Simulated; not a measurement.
# Dielectric function and optical constants of InF (model structure)

Aim: the dielectric function of InF (model structure), and the optical constants that follow from it. The cell was made here by substitution or stacking, whether or not such a phase is known. It was built so: All Cl replaced by F and Tl replaced by In in the Pm-3m structure of TlCl.

Calculated with an electronic-structure code; DFT, PBE, plane-wave PAW, default files, scalar-relativistic, independent-particle optical response without local fields.

## Step 1: Set-up

The structure is cubic, space group Pm-3m (No. 221). Conventional cell: a = 3.163 Å, b = 3.163 Å, c = 3.163 Å, α = 90.00°, β = 90.00°, γ = 90.00°. Nearest to In lie 8 F at 2.74 Å. Nearest to F lie 8 In at 2.74 Å. All Cl replaced by F and Tl replaced by In in the Pm-3m structure of TlCl. Farther neighbours and most contacts between anions are not listed.

## Step 2: Relaxation

Spectra hang on bond lengths, so the cell is first brought to its minimum.

This step: DFT, PBE, plane-wave PAW, default files, scalar-relativistic, relaxation.

input.yaml reads:

```yaml
crystal:
  lattice:
    - [3.16343806, 0.0, 0.0]
    - [0.0, 3.16343806, 0.0]
    - [0.0, 0.0, 3.16343806]
  atoms:
    - { symbol: In, position: [0.0, 0.0, 0.0] }
    - { symbol: F, position: [0.5, 0.5, 0.5] }
kpoints:
  mp_grid: { grid: [7, 7, 7] }
scf:
  occupations: { method: fermi_dirac, width: 0.05 }
hamiltonian:
  xc: pbe
  pseudopotentials: { kind: paw }
output:
  forces: true
  stress: true
relax:
  f_tol: 0.02
  max_steps: 50
  cell: {}
```

The run is started by

```
> dft run input.yaml --threads 4 --pin off --max-ram 8192MiB --backend cpu --events-out ev --progress --plain --runs-dir out
```

Numbers of over 12 decimals in the logs are rounded to 6 here.

What it wrote:

```text
Engine: dft, x86_64-unknown-linux-gnu
Pseudopotentials: kind: paw
Pseudopotential: In, paw, valence charge 13, recommended cutoff 420 eV (normal), In.paw
Pseudopotential: F, paw, valence charge 7, recommended cutoff 420 eV (normal), F.paw
Functional definition: PBE
  parameter kappa = 0.804
  parameter beta = 0.066725
  exchange = pbe_x(kappa = kappa, mu = beta*pi^2/3)
  correlation = pbe_c(beta = beta)
Crystal: 2 atoms, lattice volume = 31.658 Å³
Basis set: ecut = 420 eV, 619 PW (Γ), exchange–correlation on 48×48×48 points (8 copies of the dense FFT grid, shifted against one another)
Bands: 14, of which v1, the nominal top of the filled ones, is band 10 counted from 1 (9 counted from 0)
Symmetry: 48 space group operations
Space group: Pm-3m (ITA 221), of the structure as read, at distance tolerance 3.2e-5 Å
k-points: 20 of 343
Non-local potential: In, projectors of the file, l = 0: 2, l = 1: 2, l = 2: 2, l = 3: 2
Non-local potential: F, projectors of the file, l = 0: 2, l = 1: 2, l = 2: 1
PAW form: soft (Blöchl's): semilocal exchange-correlation on the pseudo side does not see the compensation charge
PAW one-centre angular grid: In, 590 points (default); XC on 64 Gauss nodes
PAW one-centre angular grid: F, 110 points (default); XC on 64 Gauss nodes
Initial density: superposition of atomic densities (neutral atoms: chi_scale 0, normalization atom), corrected by the library's trained network
Initial wavefunctions: pseudopotential atomic-orbital guess
Functional: x = pbe(κ = 0.804, μ = 0.219515), c = pbe(β = 0.066725)
SCF iter   1: F=—  HF=-6406.164738 eV  |F-HF|=—  |Δ(HF+E_count)|=         —  Δρ=1.15e-3  dr2=3.51e-4  ethr=1.77e-3  ⟨swp⟩=5.8  Hψ=1500  notcnv=0
preconditioner: auto → none  [insulator: Δε(μ)=0.359 eV  Ē_g=18.169 eV  σ=0.050 eV  W_gap=0.95  n_scr=6 (ndim 8)  ℏωp=29.5 eV  f_vac=0.000  D(μ)=0.04/eV (n_scr^D=0)  ε∞_Penn≈3.6]
SCF iter   2: F=—  HF=-6406.164325 eV  |F-HF|=—  |Δ(HF+E_count)|=   4.12e-4  Δρ=7.63e-4  dr2=7.79e-5  ethr=1.76e-6  ⟨swp⟩=2.1  Hψ=582  notcnv=0
SCF iter   3: F=—  HF=-6406.164382 eV  |F-HF|=—  |Δ(HF+E_count)|=   5.64e-5  Δρ=2.87e-4  dr2=1.38e-5  ethr=3.89e-7  ⟨swp⟩=2.5  Hψ=421  notcnv=0
SCF iter   4: F=—  HF=-6406.164404 eV  |F-HF|=—  |Δ(HF+E_count)|=   2.26e-5  Δρ=3.01e-5  dr2=1.63e-7  ethr=6.90e-8  ⟨swp⟩=2.0  Hψ=367  notcnv=0
iter 5 did not close the SCF: its close was put off for the readings that it lacked (scf_convergence_deferred on its scf_iter line)
SCF iter   5: F=-6406.164404 eV  HF=-6406.164404 eV  |F-HF|=6.68e-10  |Δ(HF+E_count)|=   3.52e-8  Δρ=4.75e-6  dr2=3.56e-9  ethr=8.14e-10  ⟨swp⟩=2.0  Hψ=404  notcnv=0
SCF iter   6: F=-6406.164404 eV  HF=-6406.164404 eV  |F-HF|=6.46e-11  |Δ(HF+E_count)|=  6.21e-10  Δρ=5.74e-7  dr2=7.24e-11  ethr=1.78e-11  ⟨swp⟩=1.8  Hψ=891  notcnv=0
SCF 1 converged in 6 iterations: F = -6406.164404 eV  dr2 = 7.24e-11
  greatest PAW one-centre occupation: 0.985 electrons in one spin orbital (limit 2), on the In atom at site 0 (counted from 0), in its partial waves of l = 2
relax step   1: F+E_penalty+E_count = -6406.16440444 eV  Δ(F+E_penalty+E_count) = +0.000e0 eV  max|allowed force component| = 1.149e-29 eV/Å  Δτ_max = 0.0000 Å  P = +11.492 GPa  Ω = 31.658 Å³  (6 SCF iters, dr2 threshold 1.00e-7 eV, accepted)
Crystal: 2 atoms, lattice volume = 36.517 Å³
Basis set: ecut = 420 eV, 739 PW (Γ), exchange–correlation on 48×48×48 points (8 copies of the dense FFT grid, shifted against one another)
Initial density: handed on by an earlier stage of this run
Initial wavefunctions: those handed on with the density
iter 1 solved again at ethr=8.27e-4 eV; its pass at ethr=3.10e-3 eV (dr2=1.65e-1 eV) is discarded
SCF iter   1: F=—  HF=-6406.368642 eV  |F-HF|=—  |Δ(HF+E_count)|=         —  Δρ=1.79e-2  dr2=1.65e-1  ethr=8.27e-4  ⟨swp⟩=1.0  Hψ=2097  notcnv=0
preconditioner: auto → none  [insulator: Δε(μ)=0.592 eV  Ē_g=17.355 eV  σ=0.050 eV  W_gap=0.99  n_scr=6 (ndim 8)  ℏωp=27.5 eV  f_vac=0.000  D(μ)=0.00/eV (n_scr^D=0)  ε∞_Penn≈3.5]
SCF iter   2: F=—  HF=-6406.324502 eV  |F-HF|=—  |Δ(HF+E_count)|=   4.41e-2  Δρ=5.38e-3  dr2=1.56e-2  ethr=8.25e-4  ⟨swp⟩=2.3  Hψ=410  notcnv=0
SCF iter   3: F=—  HF=-6406.318502 eV  |F-HF|=—  |Δ(HF+E_count)|=   6.00e-3  Δρ=9.00e-4  dr2=4.19e-4  ethr=7.82e-5  ⟨swp⟩=1.9  Hψ=456  notcnv=0
SCF iter   4: F=—  HF=-6406.318345 eV  |F-HF|=—  |Δ(HF+E_count)|=   1.57e-4  Δρ=2.09e-4  dr2=1.16e-5  ethr=2.09e-6  ⟨swp⟩=2.8  Hψ=447  notcnv=0
SCF iter   5: F=—  HF=-6406.318285 eV  |F-HF|=—  |Δ(HF+E_count)|=   5.99e-5  Δρ=4.58e-5  dr2=4.88e-7  ethr=5.78e-8  ⟨swp⟩=2.0  Hψ=440  notcnv=0
SCF iter   6: F=-6406.318286 eV  HF=-6406.318286 eV  |F-HF|=1.70e-8  |Δ(HF+E_count)|=   6.20e-7  Δρ=1.18e-5  dr2=2.04e-8  ethr=1.00e-9  ⟨swp⟩=4.7  Hψ=889  notcnv=0
SCF 2 converged in 6 iterations: F = -6406.318286 eV  dr2 = 2.04e-8
  greatest PAW one-centre occupation: 0.984 electrons in one spin orbital (limit 2), on the In atom at site 0 (counted from 0), in its partial waves of l = 2
relax step   2: F+E_penalty+E_count = -6406.31828589 eV  Δ(F+E_penalty+E_count) = -1.539e-1 eV  max|allowed force component| = 2.136e-29 eV/Å  Δτ_max = 0.0000 Å  P = +0.588 GPa  Ω = 36.517 Å³  energy of the carried Pulay correction = -1.262e-2 eV  (6 SCF iters, dr2 threshold 2.00e-7 eV, accepted)
Crystal: 2 atoms, lattice volume = 36.822 Å³
iter 1 solved again at ethr=3.18e-6 eV; its pass at ethr=3.10e-3 eV (dr2=6.37e-4 eV) is discarded
SCF iter   1: F=—  HF=-6406.318412 eV  |F-HF|=—  |Δ(HF+E_count)|=         —  Δρ=1.09e-3  dr2=5.88e-4  ethr=3.18e-6  ⟨swp⟩=2.0  Hψ=1819  notcnv=0
preconditioner: auto → none  [insulator: Δε(μ)=0.745 eV  Ē_g=17.262 eV  σ=0.050 eV  W_gap=1.00  n_scr=6 (ndim 8)  ℏωp=27.4 eV  f_vac=0.000  D(μ)=0.00/eV (n_scr^D=0)  ε∞_Penn≈3.5]
SCF iter   2: F=—  HF=-6406.318264 eV  |F-HF|=—  |Δ(HF+E_count)|=   1.49e-4  Δρ=3.29e-4  dr2=5.88e-5  ethr=2.94e-6  ⟨swp⟩=1.6  Hψ=306  notcnv=0
SCF iter   3: F=—  HF=-6406.318195 eV  |F-HF|=—  |Δ(HF+E_count)|=   6.81e-5  Δρ=5.52e-5  dr2=1.20e-6  ethr=2.94e-7  ⟨swp⟩=1.6  Hψ=301  notcnv=0
iter 4 did not close the SCF: its close was put off for the readings that it lacked (scf_convergence_deferred on its scf_iter line)
SCF iter   4: F=-6406.318195 eV  HF=-6406.318195 eV  |F-HF|=1.14e-8  |Δ(HF+E_count)|=   3.67e-7  Δρ=9.07e-6  dr2=2.31e-8  ethr=5.99e-9  ⟨swp⟩=2.6  Hψ=437  notcnv=0
iter 5 did not close the SCF: its close was put off for the readings that it lacked (scf_convergence_deferred on its scf_iter line)
SCF iter   5: F=-6406.318195 eV  HF=-6406.318195 eV  |F-HF|=1.32e-9  |Δ(HF+E_count)|=   1.91e-9  Δρ=2.38e-6  dr2=1.02e-9  ethr=1.16e-10  ⟨swp⟩=2.0  Hψ=439  notcnv=0
SCF iter   6: F=-6406.318195 eV  HF=-6406.318195 eV  |F-HF|=6.37e-12  |Δ(HF+E_count)|=   1.51e-9  Δρ=1.57e-7  dr2=9.23e-12  ethr=5.12e-12  ⟨swp⟩=1.0  Hψ=728  notcnv=0
SCF 3 converged in 6 iterations: F = -6406.318195 eV  dr2 = 9.23e-12
relax step   3: F+E_penalty+E_count = -6406.31819509 eV  Δ(F+E_penalty+E_count) = +9.080e-5 eV  max|allowed force component| = 1.505e-29 eV/Å  Δτ_max = 0.0000 Å  P = +0.088 GPa  Ω = 36.822 Å³  energy of the carried Pulay correction = -1.335e-2 eV  (6 SCF iters, dr2 threshold 2.00e-7 eV, accepted)
[...]
relax step   4: F+E_penalty+E_count = -6406.31808119 eV  Δ(F+E_penalty+E_count) = +1.139e-4 eV  max|allowed force component| = 1.591e-29 eV/Å  Δτ_max = 0.0000 Å  P = +0.001 GPa  Ω = 36.876 Å³  energy of the carried Pulay correction = -1.348e-2 eV  (6 SCF iters, dr2 threshold 1.92e-8 eV, accepted)
[...]
relax step   5: F+E_penalty+E_count = -6406.35135766 eV  Δ(F+E_penalty+E_count) = -3.328e-2 eV  max|allowed force component| = 2.090e-29 eV/Å  Δτ_max = 0.0000 Å  P = +1.390 GPa  Ω = 36.876 Å³  stress off target by 1.39e0 GPa  SCF on the basis re-selected at this cell (its energy is not comparable with the rows above)  (6 SCF iters)
[...]
relax step   6: F+E_penalty+E_count = -6406.35377430 eV  Δ(F+E_penalty+E_count) = -2.417e-3 eV  max|allowed force component| = 2.321e-29 eV/Å  Δτ_max = 0.0000 Å  P = +0.367 GPa  Ω = 37.743 Å³  energy of the carried Pulay correction = -2.279e-3 eV  (6 SCF iters, dr2 threshold 2.00e-7 eV, accepted)
[...]
relax step   7: F+E_penalty+E_count = -6406.35303728 eV  Δ(F+E_penalty+E_count) = +7.370e-4 eV  max|allowed force component| = 4.273e-30 eV/Å  Δτ_max = 0.0000 Å  P = -0.034 GPa  Ω = 38.116 Å³  energy of the carried Pulay correction = -3.399e-3 eV  (6 SCF iters, dr2 threshold 2.00e-7 eV, accepted)
iter 1 solved again at ethr=2.43e-7 eV; its pass at ethr=3.10e-3 eV (dr2=4.86e-5 eV) is discarded
SCF iter   1: F=—  HF=-6406.356558 eV  |F-HF|=—  |Δ(HF+E_count)|=         —  Δρ=3.13e-4  dr2=5.73e-6  ethr=2.43e-7  ⟨swp⟩=2.6  Hψ=2202  notcnv=0
preconditioner: auto → none  [insulator: Δε(μ)=0.871 eV  Ē_g=17.071 eV  σ=0.050 eV  W_gap=1.00  n_scr=6 (ndim 8)  ℏωp=26.9 eV  f_vac=0.000  D(μ)=0.00/eV (n_scr^D=0)  ε∞_Penn≈3.5]
SCF iter   2: F=—  HF=-6406.356534 eV  |F-HF|=—  |Δ(HF+E_count)|=   2.45e-5  Δρ=1.27e-4  dr2=7.40e-7  ethr=2.87e-8  ⟨swp⟩=2.0  Hψ=475  notcnv=0
SCF iter   3: F=—  HF=-6406.356546 eV  |F-HF|=—  |Δ(HF+E_count)|=   1.25e-5  Δρ=2.53e-5  dr2=3.05e-8  ethr=3.70e-9  ⟨swp⟩=2.0  Hψ=475  notcnv=0
SCF iter   4: F=—  HF=-6406.356547 eV  |F-HF|=—  |Δ(HF+E_count)|=   2.35e-7  Δρ=1.99e-6  dr2=8.16e-10  ethr=1.53e-10  ⟨swp⟩=2.0  Hψ=480  notcnv=0
SCF iter   5: F=—  HF=-6406.356547 eV  |F-HF|=—  |Δ(HF+E_count)|=  4.55e-12  Δρ=5.07e-7  dr2=4.53e-11  ethr=4.08e-12  ⟨swp⟩=2.0  Hψ=429  notcnv=0
SCF iter   6: F=-6406.356547 eV  HF=-6406.356547 eV  |F-HF|=1.82e-12  |Δ(HF+E_count)|=  6.28e-11  Δρ=6.87e-8  dr2=7.36e-13  ethr=1.00e-12  ⟨swp⟩=5.8  Hψ=1059  notcnv=0
SCF 8 converged in 6 iterations: F = -6406.356547 eV  dr2 = 7.36e-13
relax step   8: F+E_penalty+E_count = -6406.35654667 eV  Δ(F+E_penalty+E_count) = -3.509e-3 eV  max|allowed force component| = 7.954e-30 eV/Å  Δτ_max = 0.0000 Å  P = -0.007 GPa  Ω = 38.116 Å³  stress off target by 6.57e-3 GPa  SCF on the basis re-selected at this cell (its energy is not comparable with the rows above)  (6 SCF iters)
basis re-selected at this cell: Δ(F+E_penalty+E_count) = -3.509e-3 eV, ΔP = +0.028 GPa vs the last step (what re-selecting the basis moved, of the pressure what is left beyond the Pulay correction that the steps carried, after the strain that the cell walked since its last selection, with what the two solves' SCF thresholds leave and, on support functions, any second-order correction that the steps lacked; it is no m [...]
SCF converged after 6 iterations
Free energy (F): -6406.356547 eV
Harris-Foulkes:  -6406.356547 eV  (|F-HF|=1.82e-12)
Internal energy: -6406.356540 eV  (E = F + TS)
E sigma→0 (E₀):  -6406.356543 eV
Entropy (-TS):   -0.000006 eV (-0.003 meV/atom)
Fermi energy:    7.307433 eV
--- Per-component energies (eV) ---
  E_band       = -70.921306
  E_kinetic    = 443.925906
  E_local      = -1625.144608  (includes V_loc(G=0)·N_el)
  E_nonlocal   = 439.290901
  E_hartree    = 616.249285
  E_xc         = -296.053009
  E_vxc        = -202.119705  (∫ρ·V_xc dr)
  E_paw        = -4349.117573  (= ΣΔE_a)
  E_vpaw       = -359.374447  (= ΣTr[D̂ρ^β])
  E_aug_tail   = 0.002070  (compensation charges beyond the density's cutoff)
  E_ewald      = -1635.509513
  E_smearing   = -0.000006  (= −TS)
  E_closure    = -0.000000  (closes the sum)
  Σ components = -6406.356547   (vs F -6406.356547, Δ=0.00e0)
--- Forces (eV/Å), atoms counted from 1 ---
  atom   1  In    -0.00000000    -0.00000000    -0.00000000
  atom   2  F     -0.00000000     0.00000000     0.00000000
  max |Σ_I F_I| component: 1.77e-29 eV/Å
--- Stress (GPa, compression-positive) ---
       -0.006573      -0.000000       0.000000
       -0.000000      -0.006573       0.000000
        0.000000       0.000000      -0.006573
  P = ⅓ Tr σ = -0.0066 GPa (-0.066 kbar)
--- Relaxed structure (6 steps of the walk, 6 accepted, 2 SCFs on fresh bases) ---
  F+E_penalty+E_count = -6406.35654667 eV   max|allowed force component| = 7.954e-30 eV/Å   (the final SCF, on the basis selected at the relaxed cell)
  cell:  # Å, volume = 38.1162 Å³
    - [3.365400, 0, 0]
    - [0, 3.365400, 0]
    - [0, 0, 3.365400]
  atoms:
    - { symbol: In, position: [0, 0, 0] }
    - { symbol: F, position: [0.500000, 0.500000, 0.500000] }
```

Wall time 1.8 s (4 threads of Intel Xeon Platinum 8375C at 2.90GHz (Ice Lake), shared host); peak memory 0.38 GiB.

The steps of the relaxation:

```
step  energy less that of the first step (eV)  largest force component (eV/Å)  pressure (GPa)  volume (Å³)
   1                                   0.0000                          0.0000           11.49        31.66
   2                                  -0.1539                          0.0000            0.59        36.52
   3                                  -0.1538                          0.0000            0.09        36.82
   4                                  -0.1537                          0.0000            0.00        36.88
  5*                                  -0.1870                          0.0000            1.39        36.88
   6                                  -0.1894                          0.0000            0.37        37.74
   7                                  -0.1886                          0.0000           -0.03        38.12
  8*                                  -0.1921                          0.0000           -0.01        38.12
```

Relaxation steps marked * repeat the geometry before them on a plane-wave basis chosen anew for their cell, so energy and pressure can jump there.

The run keeps the 48 symmetry operations that it works with, so distortions that break them were not tested.

```
conventional cell, symmetrised  before  after   change
                         a (Å)   3.163  3.365   +6.4 %
                         b (Å)   3.163  3.365   +6.4 %
                         c (Å)   3.163  3.365   +6.4 %
              volume (Å³/atom)   15.83  19.06  +20.4 %
```

Final coordinates:

```cif
data_structure
_symmetry_space_group_name_H-M 'P 1'
_symmetry_Int_Tables_number 1
_cell_length_a 3.3654
_cell_length_b 3.3654
_cell_length_c 3.3654
_cell_angle_alpha 90.000
_cell_angle_beta 90.000
_cell_angle_gamma 90.000
_cell_volume 38.12
loop_
_atom_site_label
_atom_site_type_symbol
_atom_site_fract_x
_atom_site_fract_y
_atom_site_fract_z
_atom_site_occupancy
In1 In 0.00000 0.00000 0.00000 1
F2 F 0.50000 0.50000 0.50000 1
```

The relaxation ends with a pressure of -0.01 GPa.

(Part 1 of 3 ends here.)

[Logs are printed without paths, hosts, clocks, repeated set-up lines and the standing remarks that a program may print on its own settings, such as how far it seeks lower states.]

[Hosts, paths, dates, database ids (printed as entryN), source tags and the programs' standing remarks are cut or masked in the printed files.]
